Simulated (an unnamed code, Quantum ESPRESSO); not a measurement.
# Charging Ru(0001), 4 layers, part 3 of 6

How does the Fermi level of Ru(0001), 4 layers move as charge is added against a counter-electrode?

Quantum ESPRESSO 7.5; plane-wave DFT, LDA, GBRV ultrasoft pseudopotentials; geometry by the unnamed code with PAW datasets.

So far. Step 3 (Ground state: charge -0.0189 e): Gauss's law asks for a slope of 180.95 q/A = -0.542 eV/Å in the gap; the run gives -0.538. Step 4 (Self-consistent run: charge -0.0095 e): The electrode's potential over the Fermi level goes from 3.721 to 4.567 eV, the far face's from 5.483 to 5.486 eV.

## Step 5: Self-consistent run

Contents of q2.in:

```
&control
  prefix = 'q2'
  outdir = './out'
  pseudo_dir = './pseudo'
  calculation = 'scf'
  tprnfor = .true.
/
&system
  ibrav = 0
  nat = 4
  ntyp = 1
  ecutwfc = 40
  ecutrho = 200
  occupations = 'smearing'
  smearing = 'mv'
  degauss = 0.02
  assume_isolated = 'esm'
  esm_bc = 'bc3'
  tot_charge = 0.0
/
&electrons
  conv_thr = 1e-08
  mixing_beta = 0.4
  electron_maxstep = 120
  mixing_mode = 'local-TF'
  startingpot = 'file'
/
ATOMIC_SPECIES
  Ru  101.0700  ru_lda_v1.2.uspp.F.UPF
CELL_PARAMETERS angstrom
  2.69999999998962 0.00000000000000 0.00000000000000
  1.34999999999481 2.33826859020899 0.00000000000000
  0.00000000000000 0.00000000000000 21.41520000000000
ATOMIC_POSITIONS crystal
  Ru  0.666666666667 0.666666666667 -0.032226133169
  Ru  0.000000000000 0.000000000000 0.067628175931
  Ru  0.666666666667 0.666666666667 0.168306142572
  Ru  -0.000000000000 -0.000000000000 0.265705157414
K_POINTS automatic
  12 12 1 0 0 0
```

On the command line:

```
> cp -r out/q1.save out/q2.save
> OMP_NUM_THREADS=1 mpirun -n 4 pw.x -nk 4 -in q2.in > q2.out
```

The log of the run:

```text
[banner, memory and clock lines left out]
Program PWSCF v.7.5 starts
[...]
Message from routine setup:
[...]
number of electrons       =        64.00
     number of Kohn-Sham states=           38
     kinetic-energy cutoff     =      40.0000  Ry
     charge density cutoff     =     200.0000  Ry
[...]
number of k points=    19  Marzari-Vanderbilt smearing, width (Ry)=  0.0200
[...]
Dense  grid:    43623 G-vectors     FFT dimensions: (  24,  24, 192)
[...]
The initial density is read from file :
[...]
negative rho (up, down):  2.926E-01 0.000E+00
     Starting wfcs are   52 randomized atomic wfcs
[...]
negative rho (up, down):  2.929E-01 0.000E+00
[...]
estimated scf accuracy    <       2.40074197 Ry
[...]
negative rho (up, down):  2.928E-01 0.000E+00
[...]
estimated scf accuracy    <       0.28032838 Ry
[...]
negative rho (up, down):  2.927E-01 0.000E+00
[...]
estimated scf accuracy    <       0.00441501 Ry
[...]
negative rho (up, down):  2.926E-01 0.000E+00
[...]
estimated scf accuracy    <       0.00979961 Ry
[...]
negative rho (up, down):  2.925E-01 0.000E+00
[...]
estimated scf accuracy    <       0.00252810 Ry
[...]
negative rho (up, down):  2.926E-01 0.000E+00
[...]
estimated scf accuracy    <       0.00440874 Ry
[...]
negative rho (up, down):  2.926E-01 0.000E+00
[...]
estimated scf accuracy    <       0.00502393 Ry
[...]
negative rho (up, down):  2.926E-01 0.000E+00
[...]
estimated scf accuracy    <       0.00017143 Ry
[...]
negative rho (up, down):  2.926E-01 0.000E+00
[...]
estimated scf accuracy    <       0.00209236 Ry
[...]
negative rho (up, down):  2.926E-01 0.000E+00
[...]
estimated scf accuracy    <       0.00103554 Ry
[...]
negative rho (up, down):  2.926E-01 0.000E+00
[...]
estimated scf accuracy    <       0.00073947 Ry
[...]
negative rho (up, down):  2.926E-01 0.000E+00
[...]
estimated scf accuracy    <       0.00025118 Ry
[...]
negative rho (up, down):  2.926E-01 0.000E+00
[...]
estimated scf accuracy    <       0.00009103 Ry
[...]
negative rho (up, down):  2.926E-01 0.000E+00
[...]
estimated scf accuracy    <       0.00004741 Ry
[...]
negative rho (up, down):  2.926E-01 0.000E+00
[...]
estimated scf accuracy    <       0.00003378 Ry
[...]
negative rho (up, down):  2.926E-01 0.000E+00
[...]
estimated scf accuracy    <       0.00000976 Ry
[...]
negative rho (up, down):  2.926E-01 0.000E+00
[...]
estimated scf accuracy    <       0.00000162 Ry
[...]
negative rho (up, down):  2.926E-01 0.000E+00
[...]
estimated scf accuracy    <       0.00000128 Ry
[...]
negative rho (up, down):  2.926E-01 0.000E+00
[...]
estimated scf accuracy    <       0.00000122 Ry
[...]
negative rho (up, down):  2.926E-01 0.000E+00
[...]
estimated scf accuracy    <       0.00000154 Ry
[...]
negative rho (up, down):  2.926E-01 0.000E+00
[...]
estimated scf accuracy    <       0.00000225 Ry
[...]
negative rho (up, down):  2.927E-01 0.000E+00
[...]
estimated scf accuracy    <       0.00000016 Ry
[...]
negative rho (up, down):  2.926E-01 0.000E+00
[...]
estimated scf accuracy    <       0.00000066 Ry
[...]
negative rho (up, down):  2.926E-01 0.000E+00
[...]
estimated scf accuracy    <       0.00000039 Ry
[...]
negative rho (up, down):  2.926E-01 0.000E+00
[...]
estimated scf accuracy    <       0.00000023 Ry
[...]
negative rho (up, down):  2.926E-01 0.000E+00
[...]
estimated scf accuracy    <       0.00000014 Ry
[...]
negative rho (up, down):  2.926E-01 0.000E+00
[...]
estimated scf accuracy    <       0.00000002 Ry
[...]
negative rho (up, down):  2.926E-01 0.000E+00
[...]
estimated scf accuracy    <       0.00000003 Ry
[...]
negative rho (up, down):  2.926E-01 0.000E+00
[...]
the Fermi energy is    -5.4378 ev
!    total energy              =    -777.56224540 Ry
     estimated scf accuracy    <          9.3E-09 Ry
     smearing contrib. (-TS)   =       0.00073948 Ry
     internal energy E=F+TS    =    -777.56298488 Ry
[...]
one-electron contribution =  -58832.61374698 Ry
     hartree contribution      =   29395.43801188 Ry
     xc contribution           =    -102.79675720 Ry
     ewald contribution        =   28762.40950742 Ry
     convergence has been achieved in  29 iterations
     negative rho (up, down):  2.926E-01 0.000E+00
[...]
Total force =     0.056333     Total SCF correction =     0.001056
[...]
```

Numbers from this step:

```
Fermi energy                                                   : -5.438 eV
vacuum line at the lower end of the cell, over the Fermi level : 5.483 eV
slope of the potential above                                   : 0.002049 eV/Å
vacuum line at the upper end of the cell, over the Fermi level : 5.438 eV
```

The run needed 29 iterations to bring the estimated error under 1e-08 Ry.

The electrode's potential over the Fermi level goes from 4.567 to 5.438 eV, the far face's from 5.486 to 5.483 eV.

## Step 6: Self-consistent run: charge 0.0095 e

q3.in is the input of step 5 with these lines changed:

```diff
@@ -1,3 +1,3 @@
 &control
-  prefix = 'q2'
+  prefix = 'q3'
   outdir = './out'
@@ -18,3 +18,3 @@
   esm_bc = 'bc3'
-  tot_charge = 0.0
+  tot_charge = 0.0095
 /
```

On the command line:

```
> cp -r out/q2.save out/q3.save
> OMP_NUM_THREADS=1 mpirun -n 4 pw.x -nk 4 -in q3.in > q3.out
```

The log of the run:

```text
[banner, memory and clock lines left out]
Program PWSCF v.7.5 starts
[...]
Message from routine setup:
[...]
number of electrons       =        63.99
     number of Kohn-Sham states=           38
     kinetic-energy cutoff     =      40.0000  Ry
     charge density cutoff     =     200.0000  Ry
[...]
number of k points=    19  Marzari-Vanderbilt smearing, width (Ry)=  0.0200
[...]
Dense  grid:    43623 G-vectors     FFT dimensions: (  24,  24, 192)
[...]
The initial density is read from file :
[...]
negative rho (up, down):  2.926E-01 0.000E+00
     Starting wfcs are   52 randomized atomic wfcs
[...]
negative rho (up, down):  2.929E-01 0.000E+00
[...]
estimated scf accuracy    <       2.40991291 Ry
[...]
negative rho (up, down):  2.928E-01 0.000E+00
[...]
estimated scf accuracy    <       0.28058439 Ry
[...]
negative rho (up, down):  2.927E-01 0.000E+00
[...]
estimated scf accuracy    <       0.00418835 Ry
[...]
negative rho (up, down):  2.926E-01 0.000E+00
[...]
estimated scf accuracy    <       0.00872467 Ry
[...]
negative rho (up, down):  2.925E-01 0.000E+00
[...]
estimated scf accuracy    <       0.00232887 Ry
[...]
negative rho (up, down):  2.926E-01 0.000E+00
[...]
estimated scf accuracy    <       0.00372164 Ry
[...]
negative rho (up, down):  2.926E-01 0.000E+00
[...]
estimated scf accuracy    <       0.00445574 Ry
[...]
negative rho (up, down):  2.926E-01 0.000E+00
[...]
estimated scf accuracy    <       0.00036927 Ry
[...]
negative rho (up, down):  2.926E-01 0.000E+00
[...]
estimated scf accuracy    <       0.00139263 Ry
[...]
negative rho (up, down):  2.926E-01 0.000E+00
[...]
estimated scf accuracy    <       0.00088639 Ry
[...]
negative rho (up, down):  2.926E-01 0.000E+00
[...]
estimated scf accuracy    <       0.00054215 Ry
[...]
negative rho (up, down):  2.926E-01 0.000E+00
[...]
estimated scf accuracy    <       0.00038522 Ry
[...]
negative rho (up, down):  2.926E-01 0.000E+00
[...]
estimated scf accuracy    <       0.00012158 Ry
[...]
negative rho (up, down):  2.926E-01 0.000E+00
[...]
estimated scf accuracy    <       0.00006990 Ry
[...]
negative rho (up, down):  2.926E-01 0.000E+00
[...]
estimated scf accuracy    <       0.00000825 Ry
[...]
negative rho (up, down):  2.926E-01 0.000E+00
[...]
estimated scf accuracy    <       0.00001556 Ry
[...]
negative rho (up, down):  2.926E-01 0.000E+00
[...]
estimated scf accuracy    <       0.00000870 Ry
[...]
negative rho (up, down):  2.926E-01 0.000E+00
[...]
estimated scf accuracy    <       0.00000836 Ry
[...]
negative rho (up, down):  2.926E-01 0.000E+00
[...]
estimated scf accuracy    <       0.00001119 Ry
[...]
negative rho (up, down):  2.926E-01 0.000E+00
[...]
estimated scf accuracy    <       0.00001355 Ry
[...]
negative rho (up, down):  2.926E-01 0.000E+00
[...]
estimated scf accuracy    <       0.00000645 Ry
[...]
negative rho (up, down):  2.926E-01 0.000E+00
[...]
estimated scf accuracy    <       0.00000500 Ry
[...]
negative rho (up, down):  2.926E-01 0.000E+00
[...]
estimated scf accuracy    <       0.00000442 Ry
[...]
negative rho (up, down):  2.926E-01 0.000E+00
[...]
estimated scf accuracy    <       0.00000230 Ry
[...]
negative rho (up, down):  2.926E-01 0.000E+00
[...]
estimated scf accuracy    <       0.00000156 Ry
[...]
negative rho (up, down):  2.926E-01 0.000E+00
[...]
estimated scf accuracy    <       0.00000155 Ry
[...]
negative rho (up, down):  2.926E-01 0.000E+00
[...]
estimated scf accuracy    <       0.00000290 Ry
[...]
negative rho (up, down):  2.926E-01 0.000E+00
[...]
estimated scf accuracy    <       0.00000375 Ry
[...]
negative rho (up, down):  2.926E-01 0.000E+00
[...]
estimated scf accuracy    <       0.00000270 Ry
[...]
negative rho (up, down):  2.926E-01 0.000E+00
[...]
estimated scf accuracy    <       0.00000175 Ry
[...]
negative rho (up, down):  2.926E-01 0.000E+00
[...]
estimated scf accuracy    <       0.00000203 Ry
[...]
negative rho (up, down):  2.926E-01 0.000E+00
[...]
estimated scf accuracy    <       0.00000011 Ry
[...]
negative rho (up, down):  2.926E-01 0.000E+00
[...]
estimated scf accuracy    <       0.00000032 Ry
[...]
negative rho (up, down):  2.926E-01 0.000E+00
[...]
estimated scf accuracy    <       0.00000008 Ry
[...]
negative rho (up, down):  2.926E-01 0.000E+00
[...]
estimated scf accuracy    <       0.00000010 Ry
[...]
negative rho (up, down):  2.926E-01 0.000E+00
[...]
estimated scf accuracy    <       0.00000006 Ry
[...]
negative rho (up, down):  2.926E-01 0.000E+00
[...]
estimated scf accuracy    <       0.00000002 Ry
[...]
negative rho (up, down):  2.926E-01 0.000E+00
[...]
the Fermi energy is    -6.3219 ev
!    total energy              =    -777.55779113 Ry
     estimated scf accuracy    <          6.2E-09 Ry
     smearing contrib. (-TS)   =       0.00071056 Ry
     internal energy E=F+TS    =    -777.55850169 Ry
[...]
one-electron contribution =  -58828.41921651 Ry
     hartree contribution      =   29391.24418635 Ry
     xc contribution           =    -102.79297895 Ry
     ewald contribution        =   28762.40950742 Ry
     convergence has been achieved in  38 iterations
     negative rho (up, down):  2.926E-01 0.000E+00
[...]
Total force =     0.056560     Total SCF correction =     0.000965
[...]
```

Read from the output:

- Fermi energy: -6.322 eV
- vacuum line at the lower end of the cell, over the Fermi level: 5.469 eV
- slope of the potential above: 0.2738 eV/Å
- vacuum line at the upper end of the cell, over the Fermi level: 6.322 eV

The electrode's potential over the Fermi level goes from 5.438 to 6.322 eV, the far face's from 5.483 to 5.469 eV.

## Step 7: Self-consistent run: charge 0.0189 e

q4.in is the input of step 6 with these lines changed:

```diff
@@ -1,3 +1,3 @@
 &control
-  prefix = 'q3'
+  prefix = 'q4'
   outdir = './out'
@@ -18,3 +18,3 @@
   esm_bc = 'bc3'
-  tot_charge = 0.0095
+  tot_charge = 0.0189
 /
```

On the command line:

```
> cp -r out/q3.save out/q4.save
> OMP_NUM_THREADS=1 mpirun -n 4 pw.x -nk 4 -in q4.in > q4.out
```

The log of the run:

```text
[banner, memory and clock lines left out]
Program PWSCF v.7.5 starts
[...]
Message from routine setup:
[...]
number of electrons       =        63.98
     number of Kohn-Sham states=           38
     kinetic-energy cutoff     =      40.0000  Ry
     charge density cutoff     =     200.0000  Ry
[...]
number of k points=    19  Marzari-Vanderbilt smearing, width (Ry)=  0.0200
[...]
Dense  grid:    43623 G-vectors     FFT dimensions: (  24,  24, 192)
[...]
The initial density is read from file :
[...]
negative rho (up, down):  2.926E-01 0.000E+00
     Starting wfcs are   52 randomized atomic wfcs
[...]
negative rho (up, down):  2.928E-01 0.000E+00
[...]
estimated scf accuracy    <       2.38007226 Ry
[...]
negative rho (up, down):  2.927E-01 0.000E+00
[...]
estimated scf accuracy    <       0.28514403 Ry
[...]
negative rho (up, down):  2.927E-01 0.000E+00
[...]
estimated scf accuracy    <       0.00450782 Ry
[...]
negative rho (up, down):  2.925E-01 0.000E+00
[...]
estimated scf accuracy    <       0.00806347 Ry
[...]
negative rho (up, down):  2.925E-01 0.000E+00
[...]
estimated scf accuracy    <       0.00192861 Ry
[...]
negative rho (up, down):  2.926E-01 0.000E+00
[...]
estimated scf accuracy    <       0.00396234 Ry
[...]
negative rho (up, down):  2.926E-01 0.000E+00
[...]
estimated scf accuracy    <       0.00494376 Ry
[...]
negative rho (up, down):  2.926E-01 0.000E+00
[...]
estimated scf accuracy    <       0.00037599 Ry
[...]
negative rho (up, down):  2.927E-01 0.000E+00
[...]
estimated scf accuracy    <       0.00120007 Ry
[...]
negative rho (up, down):  2.926E-01 0.000E+00
[...]
estimated scf accuracy    <       0.00038797 Ry
[...]
negative rho (up, down):  2.926E-01 0.000E+00
[...]
estimated scf accuracy    <       0.00055355 Ry
[...]
negative rho (up, down):  2.926E-01 0.000E+00
[...]
estimated scf accuracy    <       0.00012379 Ry
[...]
negative rho (up, down):  2.926E-01 0.000E+00
[...]
estimated scf accuracy    <       0.00000676 Ry
[...]
negative rho (up, down):  2.926E-01 0.000E+00
[...]
estimated scf accuracy    <       0.00001037 Ry
[...]
negative rho (up, down):  2.926E-01 0.000E+00
[...]
estimated scf accuracy    <       0.00001498 Ry
[...]
negative rho (up, down):  2.926E-01 0.000E+00
[...]
estimated scf accuracy    <       0.00001417 Ry
[...]
negative rho (up, down):  2.926E-01 0.000E+00
[...]
estimated scf accuracy    <       0.00000599 Ry
[...]
negative rho (up, down):  2.926E-01 0.000E+00
[...]
estimated scf accuracy    <       0.00000281 Ry
[...]
negative rho (up, down):  2.926E-01 0.000E+00
[...]
estimated scf accuracy    <       0.00000564 Ry
[...]
negative rho (up, down):  2.926E-01 0.000E+00
[...]
estimated scf accuracy    <       0.00000529 Ry
[...]
negative rho (up, down):  2.926E-01 0.000E+00
[...]
estimated scf accuracy    <       0.00000296 Ry
[...]
negative rho (up, down):  2.926E-01 0.000E+00
[...]
estimated scf accuracy    <       0.00000185 Ry
[...]
negative rho (up, down):  2.926E-01 0.000E+00
[...]
estimated scf accuracy    <       0.00000027 Ry
[...]
negative rho (up, down):  2.926E-01 0.000E+00
[...]
estimated scf accuracy    <       0.00000051 Ry
[...]
negative rho (up, down):  2.926E-01 0.000E+00
[...]
estimated scf accuracy    <       0.00000041 Ry
[...]
negative rho (up, down):  2.926E-01 0.000E+00
[...]
estimated scf accuracy    <       0.00000020 Ry
[...]
negative rho (up, down):  2.926E-01 0.000E+00
[...]
estimated scf accuracy    <       0.00000001 Ry
[...]
negative rho (up, down):  2.926E-01 0.000E+00
[...]
estimated scf accuracy    <       0.00000001 Ry
[...]
negative rho (up, down):  2.926E-01 0.000E+00
[...]
estimated scf accuracy    <       0.00000002 Ry
[...]
negative rho (up, down):  2.926E-01 0.000E+00
[...]
the Fermi energy is    -7.2101 ev
!    total energy              =    -777.55287887 Ry
     estimated scf accuracy    <          8.7E-09 Ry
     smearing contrib. (-TS)   =       0.00067832 Ry
     internal energy E=F+TS    =    -777.55355719 Ry
[...]
one-electron contribution =  -58824.24927630 Ry
     hartree contribution      =   29387.07533715 Ry
     xc contribution           =    -102.78912547 Ry
     ewald contribution        =   28762.40950742 Ry
     convergence has been achieved in  30 iterations
     negative rho (up, down):  2.926E-01 0.000E+00
[...]
Total force =     0.056889     Total SCF correction =     0.001055
[...]
```

Numbers from this step:

| Quantity | Value |
| --- | --- |
| Fermi energy | -7.210 eV |
| vacuum line at the lower end of the cell, over the Fermi level | 5.471 eV |
| slope of the potential above | 0.5429 eV/Å |
| vacuum line at the upper end of the cell, over the Fermi level | 7.211 eV |

The electrode's potential over the Fermi level goes from 6.322 to 7.211 eV, the far face's from 5.469 to 5.471 eV.

(Part 3 of 6 ends here.)

[Logs are printed without paths, hosts, clocks, repeated set-up lines and the standing remarks that a program may print on its own settings, such as how far it seeks lower states.]

[Hosts, paths, dates, database ids (printed as entryN), source tags and the programs' standing remarks are cut or masked in the printed files.]

[Maps of the electrostatic potential energy from the unnamed code leave out the sawtooth potential of an applied field or a dipole correction, so their vacuum need not be flat; planar profiles and work functions include it.]
